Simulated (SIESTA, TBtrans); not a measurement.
# Transport through 1 layer of Ni in Cu(100), on the host's in-plane sites (relaxed at zero bias, lead layers held), part 2 of 3

Aim: how much does the transmission of 1 layer of Ni in Cu(100), on the host's in-plane sites (relaxed at zero bias, lead layers held) hang on the level of theory, and what does each level cost? The current runs along the third cell vector; the first and last atoms are layers of the leads.

SIESTA 5.4.2 and TBtrans 5.4.2; PBE, numerical atomic orbitals (DZP), PseudoDojo norm-conserving files converted to PSML; other levels are named step by step (the session's first sound run).

So far. Step 2 (Relaxing the channel): The forces met their limit at the starting geometry, so no atom was moved. Step 3 (The electrode): SIESTA lists orbital radii in bohr. The longest on the lead's atoms, 6.29 bohr, is 3.33 Å, so two such orbitals overlap up to 6.66 Å; the nearest atoms of layers two apart are 9.28 Å apart. The projectors of the pseudopotentials let the Hamiltonian reach a little farther than the overlap.

In doubt: a PseudoDojo file used here is known to give poor structures and forces, which bears on pressures, cells, forces and phonons.

## Step 4: Self-consistent junction, 0 V, case PBE, DZP, periodic

This step: PBE, numerical atomic orbitals (DZP), PseudoDojo norm-conserving files converted to PSML; periodic run of the junction (SIESTA 5.4.2).

System of this step: 1 layer of Ni in Cu(100), on the host's in-plane sites. The cell holds 14 atoms: 13 Cu and 1 Ni. Cell: a = 2.574 Å, b = 2.574 Å, c = 25.306 Å, α = 90.0°, β = 90.0°, γ = 90.0°. Regions: left electrode layer, 4 atoms (4 Cu); scattering region, 6 atoms (5 Cu and 1 Ni); right electrode layer, 4 atoms (4 Cu). The structure's axis is c.

The junction runs as a periodic cell, and its Hamiltonian is saved for the transmission.

DEV.fdf

```
SystemLabel DEV
NumberOfAtoms 14
NumberOfSpecies 2
%block ChemicalSpeciesLabel
  1 29 Cu
  2 28 Ni
%endblock ChemicalSpeciesLabel
LatticeConstant 1.0 Ang
%block LatticeVectors
  2.573869 0.000000 0.000000
  0.000000 2.573869 0.000000
  0.000000 0.000000 25.305869
%endblock LatticeVectors
AtomicCoordinatesFormat Ang
%block AtomicCoordinatesAndAtomicSpecies
  0.000000 0.000000 0.910000 1
  1.286934 1.286934 2.730000 1
  0.000000 0.000000 4.550000 1
  1.286934 1.286934 6.370000 1
  0.000000 0.000000 8.190000 1
  1.286934 1.286934 10.010000 1
  0.000000 0.000000 11.742934 2
  1.286934 1.286934 13.475869 1
  0.000000 0.000000 15.295869 1
  1.286934 1.286934 17.115869 1
  0.000000 0.000000 18.935869 1
  1.286934 1.286934 20.755869 1
  0.000000 0.000000 22.575869 1
  1.286934 1.286934 24.395869 1
%endblock AtomicCoordinatesAndAtomicSpecies
%block DM.InitSpin
  7 0.70
%endblock DM.InitSpin
XC.Functional GGA
XC.Authors PBE
PAO.BasisSize DZP
PAO.EnergyShift 0.01 Ry
PAO.SplitNorm 0.15
Mesh.Cutoff 300 Ry
ElectronicTemperature 300 K
Spin polarized
MaxSCFIterations 200
SCF.MustConverge true
SCF.DM.Tolerance 0.0001
SCF.H.Tolerance 0.001 eV
SCF.Mixer.Method Pulay
SCF.Mixer.Weight 0.05
SCF.Mixer.History 10
WriteMullikenPop 1
%block kgrid.MonkhorstPack
  10 0 0 0.0
  0 10 0 0.0
  0 0 2 0.0
%endblock kgrid.MonkhorstPack
%block TS.Elecs
  Left
  Right
%endblock TS.Elecs
%block TS.Elec.Left
  HS ELEC.TSHS
  DM-init bulk
  chemical-potential Left
  semi-inf-direction -A3
  electrode-position 1
  bulk true
  Eta 0.0001 eV
  Out-of-core true
  tbt.Out-of-core false
%endblock TS.Elec.Left
%block TS.Elec.Right
  HS ELEC.TSHS
  DM-init bulk
  chemical-potential Right
  semi-inf-direction +A3
  electrode-position end -1
  bulk true
  Eta 0.0001 eV
  Out-of-core true
  tbt.Out-of-core false
%endblock TS.Elec.Right
%block TS.ChemPots
  Left
  Right
%endblock TS.ChemPots
%block TS.ChemPot.Left
  mu V/2
  contour.eq
    begin
      C-Left
      T-Left
    end
%endblock TS.ChemPot.Left
%block TS.Contour.C-Left
  part circle
  from -130.0 eV + V/2 to -10 kT + V/2
  points 40
  method g-legendre
%endblock TS.Contour.C-Left
%block TS.Contour.T-Left
  part tail
  from prev to inf
  points 10
  method g-fermi
%endblock TS.Contour.T-Left
%block TS.ChemPot.Right
  mu -V/2
  contour.eq
    begin
      C-Right
      T-Right
    end
%endblock TS.ChemPot.Right
%block TS.Contour.C-Right
  part circle
  from -130.0 eV - V/2 to -10 kT - V/2
  points 40
  method g-legendre
%endblock TS.Contour.C-Right
%block TS.Contour.T-Right
  part tail
  from prev to inf
  points 10
  method g-fermi
%endblock TS.Contour.T-Right
TS.Elecs.Neglect.Principal true
TS.Contours.Eq.Pole 2.5 eV
%block TS.Contours.nEq
  neq
%endblock TS.Contours.nEq
%block TS.Contour.nEq.neq
  part line
  from -|V|/2 - 5 kT to |V|/2 + 5 kT
  delta 0.02 eV
  method mid-rule
%endblock TS.Contour.nEq.neq
Diag.ParallelOverK true
SaveElectrostaticPotential true
DM.UseSaveDM true
SolutionMethod diagon
TS.HS.Save true
```

Run with:

```bash
$ OMP_NUM_THREADS=1 mpirun -n 4 siesta DEV.fdf > periodic.scf0.out
```

The log of the run:

```text
[set-up: chosen lines alone; mixer, timer, moment and ruler lines and repeats of a warning are left out throughout]
                           *  WELCOME TO SIESTA  *
reinit: Reading from file DEV.fdf
reinit: System Label: DEV
Semicore shell(s) with  8 electrons included in the valence for Cu
Semicore shell(s) with  8 electrons included in the valence for Ni
# WARNING: This information might be incomplete!
siesta: System type = bulk
initatomlists: Number of atoms, orbitals, and projectors:     14   266   252
redata: Spin configuration                          = collinear
redata: Mesh Cutoff                                 =   300.0000 Ry
redata: Max. number of SCF Iter                     =      200
Total number of electrons:   265.000000
siesta: k-grid: Number of k-points = 116
Attempting to read DM from file... Failed...
InitMesh: MESH = 30 x 30 x 270 = 243000
InitMesh: Mesh cutoff (required, used) =   300.000   314.621 Ry
[...]
iscf     Eharris(eV)        E_KS(eV)     FreeEng(eV)     dDmax    Ef(eV) dHmax(eV)
   scf:    1   -70580.375596   -71285.784779   -71285.809583  1.047078  3.537834121.210639
   scf:    2   -56719.451916   -66937.142256   -66937.164589  0.892855  4.565187614.567098
   scf:    3   -70535.253215   -71436.268621   -71436.292670  0.725986  2.465276 82.550349
   scf:    4   -71532.464172   -71527.682006   -71527.701824  0.178818  1.773916 34.011832
   scf:    5   -70245.570755   -71133.886908   -71133.902508  0.776841  1.171220254.399767
   scf:    6   -64424.050215   -68400.171368   -68400.179495  0.898421  1.777142654.445325
   scf:    7   -71334.637262   -71613.969642   -71613.986297  0.975754 -0.885375 31.068326
   scf:    8   -71553.730658   -71606.171301   -71606.189348  0.281209 -0.860208 46.232356
   scf:    9   -71620.871745   -71614.200920   -71614.217611  0.046725 -0.922378 32.603847
   scf:   10   -71623.045233   -71622.385099   -71622.395830  0.147225 -1.094842  3.014249
   scf:   11   -71607.868970   -71617.756238   -71617.770921  0.081117 -1.141037 25.628696
   scf:   12   -71622.046734   -71620.142221   -71620.155836  0.021095 -1.179330 18.596664
   scf:   13   -71622.649479   -71622.706531   -71622.719224  0.052824 -1.165101  0.747111
   scf:   14   -71622.290360   -71622.582090   -71622.595351  0.025374 -1.180950  4.301226
   scf:   15   -71622.770790   -71622.707862   -71622.720934  0.011246 -1.187559  1.550089
   scf:   16   -71622.710492   -71622.709481   -71622.722753  0.005102 -1.200269  1.583949
   scf:   17   -71622.627412   -71622.709112   -71622.722172  0.010174 -1.219426  1.868803
   scf:   18   -71622.735654   -71622.733088   -71622.746623  0.013934 -1.256618  0.241400
   scf:   19   -71622.725521   -71622.730964   -71622.744366  0.002666 -1.259934  0.723002
   scf:   20   -71622.735955   -71622.734043   -71622.747515  0.002555 -1.265156  0.332447
   scf:   21   -71622.734084   -71622.734751   -71622.748274  0.002208 -1.268010  0.197516
   scf:   22   -71622.735713   -71622.735302   -71622.748785  0.001341 -1.269389  0.063072
   scf:   23   -71622.736019   -71622.735661   -71622.749110  0.001548 -1.270834  0.113520
   scf:   24   -71622.736500   -71622.736068   -71622.749467  0.001377 -1.271895  0.056483
   scf:   25   -71622.736440   -71622.736248   -71622.749629  0.000970 -1.272526  0.062949
   scf:   26   -71622.736638   -71622.736432   -71622.749806  0.001290 -1.273227  0.063503
   scf:   27   -71622.736907   -71622.736647   -71622.750023  0.001782 -1.274347  0.049530
   scf:   28   -71622.736996   -71622.736796   -71622.750199  0.001924 -1.274924  0.016687
   scf:   29   -71622.736970   -71622.736827   -71622.750320  0.002640 -1.275997  0.015219
   scf:   30   -71622.736814   -71622.736822   -71622.750323  0.000168 -1.275823  0.012083
   scf:   31   -71622.736791   -71622.736805   -71622.750329  0.000370 -1.275779  0.007691
   scf:   32   -71622.736785   -71622.736796   -71622.750331  0.000124 -1.275648  0.010271
   scf:   33   -71622.736785   -71622.736790   -71622.750332  0.000086 -1.275648  0.005102
   scf:   34   -71622.736777   -71622.736784   -71622.750333  0.000192 -1.275430  0.007173
   scf:   35   -71622.736777   -71622.736780   -71622.750333  0.000067 -1.275351  0.003683
   scf:   36   -71622.736783   -71622.736782   -71622.750333  0.000065 -1.275271  0.005583
   scf:   37   -71622.736776   -71622.736779   -71622.750334  0.000055 -1.275269  0.004677
   scf:   38   -71622.736780   -71622.736779   -71622.750334  0.000015 -1.275235  0.001130
   scf:   39   -71622.736775   -71622.736777   -71622.750334  0.000072 -1.275199  0.001041
   scf:   40   -71622.736777   -71622.736777   -71622.750334  0.000006 -1.275193  0.000629
SCF Convergence by DM+H criterion
max |DM_out - DM_in|         :     0.0000063589
max |H_out - H_in|      (eV) :     0.0006291804
SCF cycle converged after 40 iterations
[...]
siesta: E_KS(eV) =           -71622.7368
[...]
Max    0.080470    constrained
[...]
siesta: Final energy (eV):
siesta:  Band Struct. =   -9747.221438
siesta:       Kinetic =   32904.560169
siesta:       Hartree =   21445.538479
siesta:         Edftu =       0.000000
siesta:       Eso     =       0.000000
siesta:    Ext. field =       0.000000
siesta:         Exch. =   -8383.368654
siesta:         Corr. =    -445.267313
siesta:     Bulk bias =       0.000000
siesta:   Exch.-corr. =   -8828.635967
siesta:  Ion-electron =  -76412.304557
siesta:       Ion-ion =  -40731.894900
siesta:       Ekinion =       0.000000
siesta: D3 dispersion =       0.000000
siesta:         Total =  -71622.736777
siesta:         Fermi =      -1.275193
siesta: Atomic forces (eV/Ang):
siesta:      1   -0.000001   -0.000001   -0.008016
siesta:      2    0.000001    0.000001    0.004970
siesta:      3   -0.000001   -0.000001   -0.008591
siesta:      4    0.000001    0.000001    0.012067
siesta:      5   -0.000001   -0.000001    0.023433
siesta:      6    0.000002    0.000002   -0.080470
siesta:      7   -0.000001   -0.000001    0.006891
siesta:      8    0.000001    0.000001    0.067073
siesta:      9   -0.000001   -0.000001   -0.015825
siesta:     10    0.000001    0.000001   -0.021650
siesta:     11   -0.000001   -0.000001    0.007653
siesta:     12    0.000001    0.000001    0.001376
siesta:     13   -0.000001   -0.000001    0.005378
siesta:     14    0.000001    0.000001    0.002402
siesta: ----------------------------------------
siesta:    Tot    0.000000    0.000000   -0.003309
[...]
WARNING: BASIS_ENTHALPY and BASIS_HARRIS_ENTHALPY files are deprecated. They will be removed in future releases.
[...]
Mulliken Atomic Populations:
Atom #   charge [q] valence [e]      Sz [e]  Species
     1     0.000115   18.999885    0.001015  Cu
     2    -0.000233   19.000233    0.000735  Cu
     3     0.001048   18.998952    0.000599  Cu
     4    -0.003415   19.003415    0.000199  Cu
     5     0.020353   18.979647   -0.000076  Cu
     6    -0.172297   19.172297   -0.004705  Cu
     7     0.308845   17.691155    0.180920  Ni
     8    -0.172218   19.172218   -0.004707  Cu
     9     0.020416   18.979584   -0.000075  Cu
    10    -0.003348   19.003348    0.000199  Cu
    11     0.001012   18.998988    0.000599  Cu
    12    -0.000228   19.000228    0.000735  Cu
    13     0.000164   18.999836    0.001014  Cu
    14    -0.000213   19.000213   -0.000044  Cu
-------------------------------------------
 Total    -0.000000                0.176408
[...]
Job completed
Job completed
```

Run time: 4 min. Hardware: 4 MPI ranks of Arm Neoverse V1, shared host; peak memory 0.89 GiB.

This step gave:

- free energy: -71622.7503 eV
- Fermi energy: -1.275 eV
- orbitals: 266

Mulliken moment by atom:

```csv
atom,Mulliken moment (μB)
Cu1,0.001
Cu2,0.000
Cu3,0.001
Cu4,0.000
Cu5,0.000
Cu6,-0.005
Ni7,0.181
Cu8,-0.004
Cu9,0.000
Cu10,0.000
Cu11,0.001
Cu12,0.000
Cu13,0.001
Cu14,0.000
```

This run is periodic; the leads' self-energies come in only at the next step.

## Step 5: Transmission at zero bias, case PBE, DZP, periodic

This step: PBE, numerical atomic orbitals (DZP), PseudoDojo norm-conserving files converted to PSML; Hamiltonian of the periodic cell between leads' self-energies (TBtrans 5.4.2).

T(E) comes from the Green function of the saved Hamiltonian with both leads attached, energy by energy.

TBT.fdf

```
TS.Voltage 0 eV
TBT.HS DEV.TSHS
%block TBT.k
  20 0 0 0.0
  0 20 0 0.0
  0 0 1 0.0
%endblock TBT.k
%block TBT.Contour.line
  from -1.02 eV to 1.02 eV
  delta 0.04 eV
  method mid-rule
%endblock TBT.Contour.line
TBT.T.Bulk true
TBT.DOS.Gf true
TBT.T.Eig 0
TBT.Elecs.Eta 0.0001 eV
%include DEV.fdf
```

Run with:

```bash
$ OMP_NUM_THREADS=1 mpirun -n 4 tbtrans TBT.fdf > periodic.tbt0.out
```

The log of the run:

```text
[set-up: chosen lines alone; mixer, timer, moment and ruler lines and repeats of a warning are left out throughout]
                           *  WELCOME TO TBtrans  *
reinit: Reading from file TBT.fdf
reinit: System Label: DEV
tbt: Number of transport k-points = 202
tbt: Electronic temperature (reference)             =  300.0000 K
tbt: No applied bias
tbt:           >> Electrodes <<
tbt: >> Left
tbt:   Chemical shift                               =    0.000000 eV
tbt:   Electronic temperature                       =  300.000000 K
tbt:   Electrode self-energy imaginary Eta          =  0.1000E-03 eV
tbt: >> Right
tbt:   Chemical shift                               =    0.000000 eV
tbt:   Electronic temperature                       =  300.000000 K
tbt:   Electrode self-energy imaginary Eta          =  0.1000E-03 eV
ts:              >> TBtrans contour <<
 Left principal cell is perfect!
 Right principal cell is perfect!
Region (6): [A]-device
  [ 5 -- 10 ]
  [ 1 -- 4 ]
  [ 5 -- 8 ]
  [ 11 -- 14 ]
  [ 7 -- 10 ]
Region (3): [TRI] device region
tbt: [memory] sum of electrode and sparse: 5.039 MB
tbt: Estimated file size of DEV.TBT_UP.nc: 10.582 MB
[...]
Currents (ensure entire Fermi function window):
Left -> Right, V [V] / I [A]:  0.00000     V /  0.00000     A
Left -> Right, V [V] / P [W]:  0.00000     V /  0.00000     W
[...]
tbt: Estimated file size of DEV.TBT_DN.nc: 10.582 MB
[...]
Currents (ensure entire Fermi function window):
Left -> Right, V [V] / I [A]:  0.00000     V /  0.00000     A
Left -> Right, V [V] / P [W]:  0.00000     V /  0.00000     W
```

Elapsed: 4.7 min, on 4 MPI ranks; peak memory 0.26 GiB.

This step gave:

```
transmission of spin up   : 0.7598
transmission of spin down : 0.7072
open channels, spin up    : 0.8922
open channels, spin down  : 0.8922
conductance               : 0.7339 G₀
conductance per area      : 8.58e14 S/m²
thermopower               : -4.138 μV/K
```

Each spin. Table of transmission by energy, zero at the Fermi level:

```csv
energy (eV),up,down
-1.000,0.498,0.487
-0.920,0.543,0.509
-0.880,0.549,0.517
-0.800,0.492,0.498
-0.720,0.462,0.520
-0.600,0.424,0.446
-0.520,0.376,0.434
-0.440,0.516,0.471
-0.320,0.543,0.458
-0.240,0.682,0.516
-0.160,0.726,0.575
-0.040,0.758,0.683
0.000,0.760,0.707
0.040,0.775,0.727
0.160,0.820,0.767
0.240,0.841,0.799
0.320,0.862,0.825
0.440,0.885,0.862
0.520,0.892,0.877
0.600,0.899,0.888
0.720,0.876,0.869
0.800,0.859,0.854
0.920,0.875,0.869
1.000,0.881,0.874
```

At the mean Fermi level; k in fractions of b1, b2. Transmission by k, spin up, the first 40 of 202 rows:

```csv
k1,k2,weight,t
-0.45,0,0.005,0.9588
-0.4,0,0.005,0.9878
-0.35,0,0.005,0.9951
-0.3,0,0.005,0.9992
-0.25,0,0.005,0.9996
-0.2,0,0.005,0.9953
-0.15,0,0.005,0.9875
-0.1,0,0.005,0.984
-0.05,0,0.005,0.9941
0,0,0.0025,0.9997
0.5,0,0.0025,9.57e-13
-0.45,0.05,0.005,0.9972
-0.4,0.05,0.005,0.9999
-0.35,0.05,0.005,0.9998
-0.3,0.05,0.005,1
-0.25,0.05,0.005,0.9992
-0.2,0.05,0.005,0.9959
-0.15,0.05,0.005,0.9897
-0.1,0.05,0.005,0.9847
-0.05,0.05,0.005,0.9888
0,0.05,0.005,0.9941
0.05,0.05,0.005,0.9888
0.1,0.05,0.005,0.9847
0.15,0.05,0.005,0.9897
0.2,0.05,0.005,0.9959
0.25,0.05,0.005,0.9992
0.3,0.05,0.005,1
0.35,0.05,0.005,0.9998
0.4,0.05,0.005,0.9999
0.45,0.05,0.005,0.9972
0.5,0.05,0.005,2.06e-12
-0.45,0.1,0.005,0.03703
-0.4,0.1,0.005,0.9774
-0.35,0.1,0.005,0.9913
-0.3,0.1,0.005,0.9975
-0.25,0.1,0.005,0.9987
-0.2,0.1,0.005,0.998
-0.15,0.1,0.005,0.995
-0.1,0.1,0.005,0.9893
-0.05,0.1,0.005,0.9847
```

Mulliken DOS an atom, spin up over height of the atomic layer and energy from the Fermi level.

Ten even steps from '0' (0.10 states/eV) to '9' (3.32 states/eV), each cell a mean:
```
000000
000000
000000
000000
000000
000000
000000
000000
000000
000000
000000
001000
002000
002000
005000
009000
009000
004000
004000
004000
002000
013100
```
Columns: height of the atomic layer (Å) from 8.19 to 17.1; rows upwards: energy from the Fermi level (eV) from -1 to 1.

At the mean Fermi level; k in fractions of b1, b2. Transmission by k, spin down, the first 40 of 202 rows:

```csv
k1,k2,weight,t
-0.45,0,0.005,0.9294
-0.4,0,0.005,0.9721
-0.35,0,0.005,0.986
-0.3,0,0.005,0.9957
-0.25,0,0.005,0.9999
-0.2,0,0.005,0.9964
-0.15,0,0.005,0.9861
-0.1,0,0.005,0.9798
-0.05,0,0.005,0.9955
0,0,0.0025,0.9979
0.5,0,0.0025,8.63e-13
-0.45,0.05,0.005,0.9531
-0.4,0.05,0.005,0.9969
-0.35,0.05,0.005,0.9999
-0.3,0.05,0.005,0.9999
-0.25,0.05,0.005,0.9998
-0.2,0.05,0.005,0.9979
-0.15,0.05,0.005,0.9934
-0.1,0.05,0.005,0.9883
-0.05,0.05,0.005,0.9904
0,0.05,0.005,0.9955
0.05,0.05,0.005,0.9904
0.1,0.05,0.005,0.9883
0.15,0.05,0.005,0.9934
0.2,0.05,0.005,0.9979
0.25,0.05,0.005,0.9998
0.3,0.05,0.005,0.9999
0.35,0.05,0.005,0.9999
0.4,0.05,0.005,0.9969
0.45,0.05,0.005,0.9531
0.5,0.05,0.005,1.31e-12
-0.45,0.1,0.005,0.129
-0.4,0.1,0.005,0.9407
-0.35,0.1,0.005,0.9678
-0.3,0.1,0.005,0.9932
-0.25,0.1,0.005,0.9993
-0.2,0.1,0.005,0.9999
-0.15,0.1,0.005,0.9999
-0.1,0.1,0.005,0.998
-0.05,0.1,0.005,0.9883
```

Mulliken DOS an atom, spin down over height of the atomic layer and energy from the Fermi level.

Values in states/eV, 22 rows by 6 columns, each cell a mean:
```
0.12 0.14 0.22 0.13 0.13 0.12
0.10 0.10 0.17 0.10 0.11 0.11
0.10 0.10 0.18 0.10 0.11 0.11
0.11 0.11 0.20 0.10 0.12 0.12
0.13 0.12 0.23 0.11 0.13 0.14
0.12 0.12 0.29 0.12 0.13 0.13
0.12 0.12 0.44 0.12 0.13 0.13
0.12 0.13 0.33 0.12 0.13 0.13
0.12 0.13 0.38 0.13 0.13 0.12
0.12 0.14 0.46 0.14 0.13 0.13
0.11 0.14 0.55 0.14 0.12 0.13
0.15 0.19 0.85 0.19 0.17 0.17
0.12 0.19 1.50 0.19 0.13 0.15
0.14 0.28 2.44 0.28 0.15 0.16
0.13 0.31 2.88 0.31 0.15 0.14
0.12 0.26 1.70 0.25 0.13 0.14
0.12 0.34 2.04 0.33 0.13 0.14
0.14 0.42 1.92 0.42 0.15 0.14
0.13 0.28 1.21 0.28 0.13 0.14
0.19 0.28 1.41 0.28 0.20 0.16
0.18 0.29 0.90 0.29 0.19 0.20
0.17 0.25 0.80 0.25 0.17 0.17
```
Columns: height of the atomic layer (Å) from 8.19 to 17.1; rows upwards: energy from the Fermi level (eV) from -1 to 1.

Each spin. Table of open channels of the lead, up = down by energy, zero at the Fermi level:

```csv
energy (eV),"open channels of the lead, up = down"
-1.000,0.772
-0.920,0.782
-0.880,0.782
-0.800,0.772
-0.720,0.792
-0.640,0.812
-0.600,0.832
-0.520,0.852
-0.440,0.862
-0.360,0.882
-0.320,0.882
-0.240,0.882
-0.160,0.852
-0.120,0.892
-0.040,0.912
0.000,0.892
0.040,0.892
0.120,0.912
0.160,0.912
0.240,0.912
0.320,0.952
0.360,0.952
0.440,0.952
0.520,0.952
0.600,0.972
0.640,0.942
0.720,0.922
0.800,0.902
0.880,0.932
0.920,0.952
1.000,0.952
```

Each spin; device region. The density of states by energy, zero at the Fermi level; read off at these points; values in states/eV:

```csv
energy (eV),up,down
-1.000,2.06,1.74
-0.960,3.67,1.54
-0.880,1.86,1.67
-0.840,2.07,1.84
-0.800,2.41,2.37
-0.760,2.75,2.92
-0.720,2.57,1.79
-0.680,2.56,2.01
-0.640,2.37,3.97
-0.560,2.58,4.12
-0.520,5.04,2.99
-0.440,3.92,2.35
-0.400,5.32,2.59
-0.360,3.35,3.64
-0.280,2.38,3.80
-0.240,1.96,3.90
-0.200,1.35,2.74
-0.160,3.10,2.41
-0.120,1.24,2.16
-0.080,1.29,1.95
-0.040,1.39,1.78
0.000,1.05,1.29
0.040,1.04,1.19
0.080,1.000,1.14
0.120,0.974,1.13
0.200,0.916,1.05
0.240,0.888,0.994
0.280,0.873,0.964
0.360,0.865,0.939
0.400,0.850,1.28
0.440,0.835,0.896
0.520,0.811,0.861
0.560,0.820,0.863
0.640,0.795,0.827
0.680,0.726,0.779
0.720,0.701,0.726
0.800,0.647,0.668
0.840,0.659,0.674
0.880,0.696,0.678
0.960,0.685,1.08
1.000,0.690,0.692
```

The conductance is 0.734 G0. By hand: With G0 = 2e²/h = 77.48 µS, G = 0.734 × 77.48 µS = 56.9 µS, a resistance of 17.6 kΩ a cell. Mott's formula S = −(π²k²T/3e) d ln T/dE has the factor 7.33 µV/K × eV at 300 K; T(−0.05 eV) = 1.429 and T(+0.05 eV) = 1.509 give a slope of 0.547 per eV and S ≈ -4.01 µV/K, against -4.14 from the full integral. Per area that is a resistance of 0.00117 Ω µm².

[end of part 2 of 3]

[Logs are printed without paths, hosts, clocks, repeated set-up lines and the standing remarks that a program may print on its own settings, such as how far it seeks lower states.]

[Hosts, paths, dates, database ids (printed as entryN), source tags and the programs' standing remarks are cut or masked in the printed files.]

[The hand estimate by Mott's formula is printed only where it lies within 25 % of the full integral.]
